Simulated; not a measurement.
# The 3-layer silicene (AB) between two gates

How do the bands of the 3-layer silicene (AB) follow a displacement field between two gates?

Method: plane-wave DFT, PBE-D3(BJ), built-in PAW, in the first sound run; inputs show where later runs differ.

**1. The structure**

The cell holds 6 atoms: 6 Si. Its edges and angles: a = 3.870 Å, b = 3.870 Å, c = 45.650 Å, α = 90.0°, β = 90.0°, γ = 120.0°. Regions: layer 1: silicene, 2 atoms (2 Si); layer 2: silicene, 2 atoms (2 Si); layer 3: silicene, 2 atoms (2 Si). Vacuum lies along c.

**2. Relaxation**

The starting cell is a guess, so the in-plane lattice and the atoms are relaxed first, with the slab cut off from its images along the normal.

Input file input.yaml:

```yaml
crystal:
  lattice:
    - [3.87, 0.0, 0.0]
    - [-1.935, 3.3515183126, 0.0]
    - [0.0, 0.0, 45.6499999999]
  atoms:
    - { symbol: Si, position: [0.6666666667, 0.3333333333, 0.4194961665] }
    - { symbol: Si, position: [0.3333333333, 0.6666666667, 0.4293537788] }
    - { symbol: Si, position: [0.0, 0.0, 0.4950711939] }
    - { symbol: Si, position: [0.6666666667, 0.3333333333, 0.5049288061] }
    - { symbol: Si, position: [0.6666666667, 0.3333333333, 0.5706462212] }
    - { symbol: Si, position: [0.3333333333, 0.6666666667, 0.5805038335] }
  periodic: [true, true, false]
kpoints:
  mp_grid: { grid: [12, 12, 1] }
hamiltonian:
  xc: pbe
  dispersion: d3bj
scf:
  occupations: { method: fermi_dirac, width: 0.05 }
  convergence: { dr2_threshold: 1.0e-09 }
relax:
  f_tol: 0.004
  max_steps: 90
  cell: {}
output:
  write_potential: true
  write_density: true
  volumetric_format: npy
```

Started as:

```
> dft run input.yaml --threads 4 --pin off --max-ram 6144MiB --backend cpu --events-out ev --progress --plain --runs-dir out
```

Numbers of over 12 decimals in the logs are rounded to 6 here.

What it wrote:

```text
Warning: relax.cell: scf.convergence.dr2_threshold = 1e-9 eV is looser than the 1.99320648823e-10 eV advised for a relaxation that steers and ends on the stress (1e-10 eV for each atom of the cell: 6, times the square of relax.cell.stress_2d_tol = 0.05 N/m over 17.3 Å (the atoms' height at the walk's start and 5 Å past either face), 2.882e-2 GPa, over a crystal's default 0.05). What an SCF threshold leaves in a stress goes as its square root, and in the free energy as the threshold itself, and one threshold admits the most on a small cell: [figures from the program's tests cut] Set scf.convergence.dr2_threshold to 1.99320648823e-10 eV or tighter. [rest of the remark cut]
Engine: dft, aarch64-unknown-linux-gnu
Pseudopotentials: kind: paw
Pseudopotential: Si, paw, valence charge 4, recommended cutoff 420 eV (normal), Si.paw
Functional definition: PBE
  parameter kappa = 0.804
  parameter beta = 0.066725
  exchange = pbe_x(kappa = kappa, mu = beta*pi^2/3)
  correlation = pbe_c(beta = beta)
Crystal: 6 atoms, lattice volume = 592.098 Å³
Basis set: ecut = 420 eV, 11673 PW (Γ), exchange–correlation on 54×54×640 points (8 copies of the dense FFT grid, shifted against one another)
Bands: 18, of which v1, the nominal top of the filled ones, is band 12 counted from 1 (11 counted from 0)
Symmetry: 6 space group operations
Space group: P3m1 (ITA 156), of the structure as read, at distance tolerance 8.4e-5 Å
k-points: 19 of 144 (time reversal used)
Non-local potential: Si, projectors of the file, l = 0: 2, l = 1: 2, l = 2: 2
PAW form: soft (Blöchl's): semilocal exchange-correlation on the pseudo side does not see the compensation charge
PAW one-centre angular grid: Si, 110 points (default); XC on 64 Gauss nodes
Initial density: superposition of atomic densities (neutral atoms: chi_scale 0, normalization atom), corrected by the library's trained network
Initial wavefunctions: pseudopotential atomic-orbital guess
Functional: x = pbe(κ = 0.804, μ = 0.219515), c = pbe(β = 0.066725)
SCF iter   1: F=—  HF=-3813.274738 eV  |F-HF|=—  |Δ(HF+E_count)|=         —  Δρ=1.98e-3  dr2=2.42e-1  ethr=1.77e-3  ⟨swp⟩=15.2  Hψ=3707  notcnv=0
preconditioner: auto → LDOS  [metal: Δε(μ)=0.093 eV  Ē_g=7.175 eV  σ=0.050 eV  W_gap=0.38  n_scr=22 (ndim 8)  ℏωp=7.5 eV  f_vac=0.734  D(μ)=0.92/eV (n_scr^D=6)  β→1.0]
SCF iter   2: F=—  HF=-3813.278062 eV  |F-HF|=—  |Δ(HF+E_count)|=   3.32e-3  Δρ=1.44e-3  dr2=2.90e-1  ethr=1.01e-3  ⟨swp⟩=3.2  Hψ=632  notcnv=0  defer=11
SCF iter   3: F=—  HF=-3813.264392 eV  |F-HF|=—  |Δ(HF+E_count)|=   1.37e-2  Δρ=2.27e-4  dr2=1.78e-3  ethr=1.01e-3  ⟨swp⟩=1.7  Hψ=354  notcnv=0  defer=11
SCF iter   4: F=—  HF=-3813.265410 eV  |F-HF|=—  |Δ(HF+E_count)|=   1.02e-3  Δρ=1.90e-4  dr2=1.71e-3  ethr=7.42e-6  ⟨swp⟩=3.3  Hψ=798  notcnv=0  defer=12
SCF iter   5: F=—  HF=-3813.265172 eV  |F-HF|=—  |Δ(HF+E_count)|=   2.38e-4  Δρ=5.30e-5  dr2=7.86e-5  ethr=7.11e-6  ⟨swp⟩=2.6  Hψ=455  notcnv=0  defer=12
SCF iter   6: F=—  HF=-3813.265192 eV  |F-HF|=—  |Δ(HF+E_count)|=   1.99e-5  Δρ=3.03e-5  dr2=3.64e-5  ethr=3.28e-7  ⟨swp⟩=3.4  Hψ=717  notcnv=0  defer=12
SCF iter   7: F=—  HF=-3813.265189 eV  |F-HF|=—  |Δ(HF+E_count)|=   2.19e-6  Δρ=1.04e-5  dr2=5.87e-6  ethr=1.52e-7  ⟨swp⟩=1.8  Hψ=440  notcnv=0  defer=12
SCF iter   8: F=—  HF=-3813.265190 eV  |F-HF|=—  |Δ(HF+E_count)|=   2.80e-7  Δρ=1.29e-6  dr2=1.99e-8  ethr=2.45e-8  ⟨swp⟩=2.5  Hψ=569  notcnv=0  defer=12
SCF iter   9: F=—  HF=-3813.265214 eV  |F-HF|=—  |Δ(HF+E_count)|=   2.46e-5  Δρ=7.20e-7  dr2=8.05e-9  ethr=8.28e-11  ⟨swp⟩=3.8  Hψ=917  notcnv=0  defer=12
SCF iter  10: F=-3813.265214 eV  HF=-3813.265214 eV  |F-HF|=9.29e-10  |Δ(HF+E_count)|=   4.41e-9  Δρ=1.35e-7  dr2=7.15e-10  ethr=4.17e-12  ⟨swp⟩=9.8  Hψ=3002  notcnv=0
SCF 1 converged in 10 iterations: F = -3813.265214 eV  dr2 = 7.15e-10
  greatest PAW one-centre occupation: 0.652 electrons in one spin orbital (limit 2), on the Si atom at site 0 (counted from 0), in its partial waves of l = 0
relax step   1: F+E_penalty+E_count = -3813.26521424 eV  Δ(F+E_penalty+E_count) = +0.000e0 eV  max|allowed force component| = 6.747e-1 eV/Å  Δτ_max = 0.0000 Å  P = -1.014 N/m  Ω = 592.098 Å³  fix = [c, alpha, beta]  reactions: c -0.000 N/m  (10 SCF iters, accepted)
Crystal: 6 atoms, lattice volume = 583.480 Å³
Basis set: ecut = 420 eV, 11409 PW (Γ), exchange–correlation on 54×54×640 points (8 copies of the dense FFT grid, shifted against one another)
Initial density: handed on by an earlier stage of this run
Initial wavefunctions: those handed on with the density
iter 1 solved again at ethr=7.59e-4 eV; its pass at ethr=3.10e-3 eV (dr2=1.82e-1 eV) is discarded
SCF iter   1: F=—  HF=-3813.422699 eV  |F-HF|=—  |Δ(HF+E_count)|=         —  Δρ=3.65e-3  dr2=2.11e-1  ethr=7.59e-4  ⟨swp⟩=2.2  Hψ=3844  notcnv=0
eigensolver tolerance schedule calibrated: the retry pair's looser diagonalisation under-reported the residual by θ = 0.14 (0.23/decade); ethr = c·dr2/N_el runs at the constant in force after the calibration composes with the one it found (an armed cap, an earlier calibration), c = 1.9e-2
preconditioner: auto → LDOS  [metal: Δε(μ)=0.047 eV  Ē_g=7.261 eV  σ=0.050 eV  W_gap=0.22  n_scr=22 (ndim 8)  ℏωp=7.5 eV  f_vac=0.735  D(μ)=1.56/eV (n_scr^D=10)  β→1.0]
SCF iter   2: F=—  HF=-3813.410187 eV  |F-HF|=—  |Δ(HF+E_count)|=   1.25e-2  Δρ=1.73e-3  dr2=1.01e-1  ethr=1.71e-4  ⟨swp⟩=4.9  Hψ=1005  notcnv=0  defer=3
SCF iter   3: F=—  HF=-3813.396855 eV  |F-HF|=—  |Δ(HF+E_count)|=   1.33e-2  Δρ=3.14e-4  dr2=1.80e-3  ethr=8.16e-5  ⟨swp⟩=4.5  Hψ=974  notcnv=0  defer=4
SCF iter   4: F=—  HF=-3813.396952 eV  |F-HF|=—  |Δ(HF+E_count)|=   9.73e-5  Δρ=9.79e-5  dr2=2.51e-4  ethr=1.45e-6  ⟨swp⟩=3.4  Hψ=783  notcnv=0  defer=2
SCF iter   5: F=—  HF=-3813.396931 eV  |F-HF|=—  |Δ(HF+E_count)|=   2.14e-5  Δρ=2.08e-5  dr2=3.63e-6  ethr=2.03e-7  ⟨swp⟩=3.2  Hψ=702  notcnv=0  defer=2
SCF iter   6: F=—  HF=-3813.396984 eV  |F-HF|=—  |Δ(HF+E_count)|=   5.37e-5  Δρ=6.89e-6  dr2=3.44e-7  ethr=2.94e-9  ⟨swp⟩=3.2  Hψ=766  notcnv=0  defer=2
SCF iter   7: F=—  HF=-3813.396985 eV  |F-HF|=—  |Δ(HF+E_count)|=   8.06e-7  Δρ=1.04e-6  dr2=1.45e-8  ethr=2.78e-10  ⟨swp⟩=3.0  Hψ=709  notcnv=0  defer=2
SCF iter   8: F=—  HF=-3813.396985 eV  |F-HF|=—  |Δ(HF+E_count)|=   2.64e-8  Δρ=3.26e-7  dr2=2.00e-9  ethr=1.00e-12  ⟨swp⟩=13.1  Hψ=3010  notcnv=0
SCF iter   9: F=-3813.396985 eV  HF=-3813.396985 eV  |F-HF|=8.94e-10  |Δ(HF+E_count)|=   5.07e-9  Δρ=6.61e-8  dr2=1.09e-10  ethr=1.00e-12  ⟨swp⟩=10.1  Hψ=2311  notcnv=0
SCF 2 converged in 9 iterations: F = -3813.396985 eV  dr2 = 1.09e-10
[...]
SCF 3 converged in 9 iterations: F = -3813.533666 eV  dr2 = 9.07e-10
  greatest PAW one-centre occupation: 0.664 electrons in one spin orbital (limit 2), on the Si atom at site 5 (counted from 0), in its partial waves of l = 0
relax step   3: F+E_penalty+E_count = -3813.53366596 eV  Δ(F+E_penalty+E_count) = -1.367e-1 eV  max|allowed force component| = 8.312e-1 eV/Å  Δτ_max = 0.1948 Å  P = -0.397 N/m  Ω = 575.611 Å³  energy of the carried Pulay correction = +5.061e-4 eV  fix = [c, alpha, beta]  reactions: c -0.000 N/m  (9 SCF iters, accepted)
[...]
relax step   4: F+E_penalty+E_count = -3813.53652861 eV  Δ(F+E_penalty+E_count) = -2.863e-3 eV  max|allowed force component| = 6.522e-1 eV/Å  Δτ_max = 0.1957 Å  P = +1.158 N/m  Ω = 575.310 Å³  energy of the carried Pulay correction = +5.154e-4 eV  fix = [c, alpha, beta]  reactions: c +0.000 N/m  (9 SCF iters, accepted)
[...]
relax step   5: F+E_penalty+E_count = -3813.59621311 eV  Δ(F+E_penalty+E_count) = -5.968e-2 eV  max|allowed force component| = 1.342e-1 eV/Å  Δτ_max = 0.1088 Å  P = -0.613 N/m  Ω = 580.878 Å³  energy of the carried Pulay correction = +3.428e-4 eV  fix = [c, alpha, beta]  reactions: c -0.000 N/m  (9 SCF iters, accepted)
[...]
relax step   6: F+E_penalty+E_count = -3813.59784740 eV  Δ(F+E_penalty+E_count) = -1.634e-3 eV  max|allowed force component| = 1.063e-1 eV/Å  Δτ_max = 0.0667 Å  P = +0.661 N/m  Ω = 573.396 Å³  energy of the carried Pulay correction = +5.751e-4 eV  fix = [c, alpha, beta]  reactions: c +0.000 N/m  (8 SCF iters, accepted)
[...]
relax step   7: F+E_penalty+E_count = -3813.60192893 eV  Δ(F+E_penalty+E_count) = -4.082e-3 eV  max|allowed force component| = 4.509e-3 eV/Å  Δτ_max = 0.0284 Å  P = +0.037 N/m  Ω = 577.198 Å³  energy of the carried Pulay correction = +4.567e-4 eV  fix = [c, alpha, beta]  reactions: c +0.000 N/m  (8 SCF iters, accepted)
[...]
relax step   8: F+E_penalty+E_count = -3813.60193241 eV  Δ(F+E_penalty+E_count) = -3.483e-6 eV  max|allowed force component| = 4.534e-4 eV/Å  Δτ_max = 0.0016 Å  P = +0.000 N/m  Ω = 577.429 Å³  energy of the carried Pulay correction = +4.496e-4 eV  fix = [c, alpha, beta]  reactions: c +0.000 N/m  (6 SCF iters, accepted)
Initial wavefunctions: pseudopotential atomic-orbital guess (no wavefunctions were taken with the density)
iter 1 solved again at ethr=1.27e-6 eV; its pass at ethr=3.10e-3 eV (dr2=3.04e-4 eV) is discarded
SCF iter   1: F=—  HF=-3813.601564 eV  |F-HF|=—  |Δ(HF+E_count)|=         —  Δρ=6.85e-6  dr2=3.86e-8  ethr=1.27e-6  ⟨swp⟩=4.9  Hψ=5056  notcnv=0
eigensolver tolerance schedule: the retry pair's looser diagonalisation over-reported the residual by 7890.61 of it (diagonalisation noise at an unbounded share of the residual, at the tolerance the schedule requests for it); recorded, not acted on — ethr = c·dr2/N_el stays at c = 1.0e-1
SCF iter   2: F=—  HF=-3813.601580 eV  |F-HF|=—  |Δ(HF+E_count)|=   1.60e-5  Δρ=1.75e-6  dr2=1.99e-8  ethr=1.61e-10  ⟨swp⟩=5.9  Hψ=1351  notcnv=0
SCF iter   3: F=—  HF=-3813.601580 eV  |F-HF|=—  |Δ(HF+E_count)|=   3.29e-9  Δρ=6.56e-7  dr2=1.67e-9  ethr=8.31e-11  ⟨swp⟩=2.0  Hψ=573  notcnv=0
SCF iter   4: F=-3813.601580 eV  HF=-3813.601580 eV  |F-HF|=1.16e-9  |Δ(HF+E_count)|=   1.94e-9  Δρ=8.47e-8  dr2=8.09e-11  ethr=4.17e-12  ⟨swp⟩=17.6  Hψ=3535  notcnv=0
WARN: dispersion: an atom stands within reach of a switch of its C6 between two reference coordination numbers of its element: through that C6 alone, e_disp changes by 0.025 eV or more while the distances to its neighbours run over a stretch of 0.05 Å that contains this geometry (sites counted from 0 in the run's list of atoms or, in a supercell that it derives, in that cell's: here a list of 6) — site 2 (Si): coordination number 3.249 (about 3.13 to 3.37 with every neighbour 0.05 Å farther or nearer), switch near 3.404 between the references 2.941 (weight 0.76) and 3.868 (weight 0.24), e_disp changing by some 0.03 eV. [rest of the remark cut]
SCF 9 converged in 4 iterations: F = -3813.601580 eV  dr2 = 8.09e-11
relax step   9: F+E_penalty+E_count = -3813.60158039 eV  Δ(F+E_penalty+E_count) = +3.520e-4 eV  max|allowed force component| = 4.130e-4 eV/Å  Δτ_max = 0.0000 Å  P = -0.008 N/m  Ω = 577.429 Å³  fix = [c, alpha, beta]  reactions: c -0.000 N/m  stress off target by 7.55e-3 N/m on what of the cell is left free  SCF on the basis re-selected at this cell (its energy is not comparable with the rows above)  (4 SCF iters)
basis re-selected at this cell: Δ(F+E_penalty+E_count) = +3.520e-4 eV, ΔP = -0.008 N/m vs the last step (what re-selecting the basis moved, of the pressure what is left beyond the Pulay correction that the steps carried, after the strain that the cell walked since its last selection, with what the two solves' SCF thresholds leave and, on support functions, any second-order correction that the steps lacked; it is no m [...]
SCF converged after 4 iterations
Free energy (F): -3813.601580 eV
Harris-Foulkes:  -3813.601580 eV  (|F-HF|=1.16e-9)
Internal energy: -3813.579488 eV  (E = F + TS)
E sigma→0 (E₀):  -3813.590534 eV
Entropy (-TS):   -0.022093 eV (-3.682 meV/atom)
Fermi energy:    -4.715463 eV
--- Per-component energies (eV) ---
  E_band       = -229.329030
  E_kinetic    = 236.569445
  E_local      = -34538.787962  (includes V_loc(G=0)·N_el)
  E_nonlocal   = 156.536400
  E_hartree    = 17103.264835
  E_xc         = -328.267488
  E_vxc        = -276.386520  (∫ρ·V_xc dr)
  E_paw        = -3075.599888  (= ΣΔE_a)
  E_vpaw       = -13.789597  (= ΣTr[D̂ρ^β])
  E_aug_tail   = 0.000038  (compensation charges beyond the density's cutoff)
  E_ewald      = 16634.534197
  E_disp       = -1.829065  (pairwise vdW)
  E_smearing   = -0.022093  (= −TS)
  E_closure    = -0.000000  (closes the sum)
  Σ components = -3813.601580   (vs F -3813.601580, Δ=0.00e0)
--- Forces (eV/Å), atoms counted from 1 ---
  atom   1  Si     0.00000000    -0.00000000     0.00007915
  atom   2  Si    -0.00000000     0.00000000     0.00013468
  atom   3  Si     0.00000000    -0.00000000    -0.00030105
  atom   4  Si    -0.00000000     0.00000000     0.00016159
  atom   5  Si     0.00000000    -0.00000000     0.00034034
  atom   6  Si     0.00000000     0.00000000    -0.00041270
  max |Σ_I F_I| component: 2.03e-6 eV/Å
--- 2D stress c σ (N/m, compression-positive) ---
       -0.007551      -0.000000       0.000000
        0.000000      -0.007551       0.000000
        0.000000       0.000000      -0.000000
  P = ½ c Tr σ = -0.0076 N/m
--- Band table (eV; the first three rows and the last of 19) ---
  k-point 0: bands = [... 8 lower, -5.5480, -5.5019, -5.0799, -5.0799, -3.3768, -2.5747, -2.2416, -1.9724, ... 2 higher]
  k-point 1: bands = [... 8 lower, -5.7948, -5.6856, -5.2773, -5.1703, -3.2982, -2.4306, -2.0450, -1.7995, ... 2 higher]
  k-point 2: bands = [... 8 lower, -6.3453, -6.0345, -5.4420, -5.1347, -3.6035, -2.8669, -2.1865, -1.7962, ... 2 higher]
  k-point 18: bands = [... 8 lower, -8.7838, -7.2234, -5.3991, -5.1767, -4.8282, -4.4775, -1.2711, -1.1876, ... 2 higher]
  the weakly bound empty levels are not read free of the cell's end (no_gap_told)
--- Relaxed structure (8 steps of the walk, 8 accepted, 1 SCFs on fresh bases) ---
  F+E_penalty+E_count = -3813.60158039 eV   max|allowed force component| = 4.130e-4 eV/Å   (the final SCF, on the basis selected at the relaxed cell)
  cell:  # Å, volume = 577.4286 Å³
    - [3.821760, -1.7852316407692788e-18, 0]
    - [-1.910880, 3.309741, 0]
    - [0, 0, 45.6499999999]
  atoms:
    - { symbol: Si, position: [0.666667, 0.333333, 0.423934] }
    - { symbol: Si, position: [0.333333, 0.666667, 0.438062] }
    - { symbol: Si, position: [-2.3115248980862707e-17, -1.8503717076816675e-17, 0.491506] }
    - { symbol: Si, position: [0.666667, 0.333333, 0.508549] }
    - { symbol: Si, position: [0.666667, 0.333333, 0.561398] }
    - { symbol: Si, position: [0.333333, 0.666667, 0.576550] }
```

Run time: 56 s. Hardware: 4 threads of Arm Neoverse V1, shared host; peak memory 0.82 GiB; 3.5 min of CPU time.

Relaxation path:

```csv
step,energy less that of the first step (eV),largest force component (eV/Å),volume (Å³)
1,0.0000,0.6747,592.10
2,-0.1318,0.6207,583.48
3,-0.2685,0.8312,575.61
4,-0.2713,0.6522,575.31
5,-0.3310,0.1342,580.88
6,-0.3326,0.1063,573.40
7,-0.3367,0.0045,577.20
8,-0.3367,0.0005,577.43
9*,-0.3364,0.0004,577.43
```

Relaxation steps marked * repeat the geometry before them on a plane-wave basis chosen anew for their cell, so energy and pressure can jump there.

The run keeps the 6 symmetry operations that it works with, so distortions that break them were not tested.

```csv
cell as run,before,after,change
a (Å),3.870,3.822,-1.2 %
b (Å),3.870,3.822,-1.2 %
```

The atoms that moved most (Å, along periodic axes as changes of fractional coordinates times the final cell, across vacuum about the mean position):

```csv
atom,dx,dy,dz,length
Si5,0.000,0.000,-0.422,0.422
Si2,0.000,0.000,0.398,0.398
Si1,0.000,0.000,0.203,0.203
Si6,0.000,0.000,-0.181,0.181
Si4,0.000,0.000,0.165,0.165
Si3,0.000,0.000,-0.163,0.163
```

The relaxed structure:

```xyz
6
Lattice="3.8218 0.0000 0.0000 -1.9109 3.3097 0.0000 0.0000 0.0000 45.6500" Properties=species:S:1:pos:R:3
Si    1.9109    1.1032   19.3526
Si    0.0000    2.2065   19.9976
Si    0.0000    0.0000   22.4372
Si    1.9109    1.1032   23.2153
Si    1.9109    1.1032   25.6278
Si    0.0000    2.2065   26.3195
```

This step gave:

| Item | Value |
| --- | --- |
| energy at zero smearing | -3813.5905 eV |

The lattice constant a goes from 3.870 to 3.822 Å.

[end of part 1 of 3]

[Logs are printed without paths, hosts, clocks, repeated set-up lines and the standing remarks that a program may print on its own settings, such as how far it seeks lower states.]

[Hosts, paths, dates, database ids (printed as entryN), source tags and the programs' standing remarks are cut or masked in the printed files.]

[Maps of the electrostatic potential energy from the program leave out the sawtooth potential of an applied field or a dipole correction, so their vacuum need not be flat; planar profiles and work functions include it.]
